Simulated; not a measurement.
Computed results, one entry a study.

```xyz
2
Lattice="0.000 3.514 3.514 3.514 0.000 3.514 3.514 3.514 0.000" Properties=species:S:1:pos:R:3 pbc="T T T" subject="Lattice dynamics of TlCl (model cell, started as zinc blende)" method="DFT PBEsol, scalar-relativistic, plane waves, PAW" program="unnamed code" settings_of_one_run="cutoff 420 eV, 8×8×8 k-mesh, 2×2×2 q-mesh, fixed occupations" cost="4 runs, 9.6 min in all on 4 threads of Arm Neoverse N1, shared host (the runs of this entry)" notes="The structure was built from a prototype and need not be the compound’s stable phase. The program’s warnings: phonon interpolation lacks quadrupole term and vibrations at or below zero. The program warns that the interpolation holds no quadrupole term, so branches close to Γ can be off in this crystal. Spin-orbit coupling is left out, which can matter for the heavy elements here. The starting cell was built on a prototype and not taken from a measurement, so the phase need not exist. With the macroscopic field of the longitudinal modes the top of the zone-centre spectrum lies at 158 cm⁻¹, against 107 cm⁻¹ without it. Averaged over orientations, the strongest Raman line at 532 nm and 300 K is at 107 cm⁻¹, among the modes without the field; their longitudinal partners can be Raman active too. These are harmonic frequencies at zero temperature: anharmonic shifts, linewidths and thermal expansion are left out." space_group_after_relaxation_within_0p01_a="F-43m" volume_per_atom="43.4 Å³" gap_on_the_k_mesh="3.07 eV" highest_optical_mode_at_the_zone_centre_no_lo_to_term="107 cm⁻¹" top_of_the_zone_centre_spectrum_with_the_field="158 cm⁻¹" lowest_optical_zone_centre_mode="107 cm⁻¹" mean_high_frequency_dielectric_constant="3.08" mean_static_dielectric_constant="6.68" largest_born_charge_third_of_the_trace="1.48 e" lowest_mode_on_the_q_mesh_acoustic_modes_at_gamma_apart="-5.8 cm⁻¹" highest_frequency_on_the_path_or_at_a_solved_wavevector="158 cm⁻¹" imaginary_modes_on_the_2x2x2_q_mesh="one or more, weakly"
Tl    0.000    0.000    0.000
Cl    1.757    1.757    1.757
```

[Logs are printed without paths, hosts, clocks, repeated set-up lines and the standing remarks that a program may print on its own settings, such as how far it seeks lower states.]

[Hosts, paths, dates, database ids (printed as entryN), source tags and the programs' standing remarks are cut or masked in the printed files.]
